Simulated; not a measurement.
## Au(111): dipole of the cell against applied field, fitted and tested on a withheld row

System: Au(111), 7 Au in the cell. Cell as run: a = 2.885, b = 2.885, c = 32.134 Å, angles 90.0, 90.0, 60.0°, 7 atoms. From the study “How Au(111) screens a field”.

Method: plane-wave DFT, PBE, built-in PAW; screening of a field by a metal slab. The program's warnings: xc potential rough in thin density. The atoms are held at bulk positions with the tabulated experimental lattice constant.

Computed values, one withheld:

```
applied field (V/Å)  dipole of the cell (e·Å)
               -0.2                   -0.1368
               -0.1                   -0.0684
              -0.05                         ?
                  0                    0.0000
               0.05                    0.0342
                0.1                    0.0684
                0.2                    0.1368
                0.4                    0.2737
```

Choose a law, fit it, and give the withheld dipole of the cell (applied field = -0.05 V/Å).

**Law.** In a weak field the induced dipole is proportional to the field, so the points should lie on a straight line whose intercept is the permanent dipole. In symbols, p = c0 + c1 F, with dipole of the cell in e·Å.

**Fit.** Least squares on 7 rows: the means are 0.0642857 for F and 0.0439857 for the value; the sums about the means are Sxx = 0.233571 and Sxy = 0.159796. So c1 = Sxy/Sxx = 0.684144 and c0 = 0.0439857 − c1 × 0.0642857 = 5.0459e-6.

```
applied field (V/Å)  computed       fit  computed − fit
               -0.2   -0.1368  -0.13682         0.00002
               -0.1   -0.0684  -0.06841         0.00001
                  0    0.0000   0.00001        -0.00001
               0.05    0.0342   0.03421        -0.00001
                0.1    0.0684   0.06842        -0.00002
                0.2    0.1368   0.13683        -0.00003
                0.4    0.2737   0.27366         0.00004
```

The slope, 0.684 e Å²/V, is the response of the cell; times 14.40 eV Å it is a polarisability volume α of 9.85 Å³. Over the cell's area of 7.208 Å², 4πα/A = 17.2 Å, which in a slab model is d (1 − 1/ε).

**Prediction.** At applied field = -0.05 V/Å the law predicts -0.03420 e·Å. The computed value is -0.0342 e·Å, within one unit of its last digit of the prediction. The row lies between fitted rows, so this is an interpolation. The miss is of the size of the rounding of the printed values.

Measured cost of this study's runs, whether or not they are used above (SCF, PBE, Au, 7 atoms, k-mesh 24×24×1, cutoff 420 eV): 8 runs, 25 to 39 s each, on 4 threads of Intel Xeon Platinum 8488C (Sapphire Rapids), shared host.

[Logs are printed without paths, hosts, clocks, repeated set-up lines and the standing remarks that a program may print on its own settings, such as how far it seeks lower states.]

[Hosts, paths, dates, database ids (printed as entryN), source tags and the programs' standing remarks are cut or masked in the printed files.]

[Maps of the electrostatic potential energy from the program leave out the sawtooth potential of an applied field or a dipole correction, so their vacuum need not be flat; planar profiles and work functions include it.]
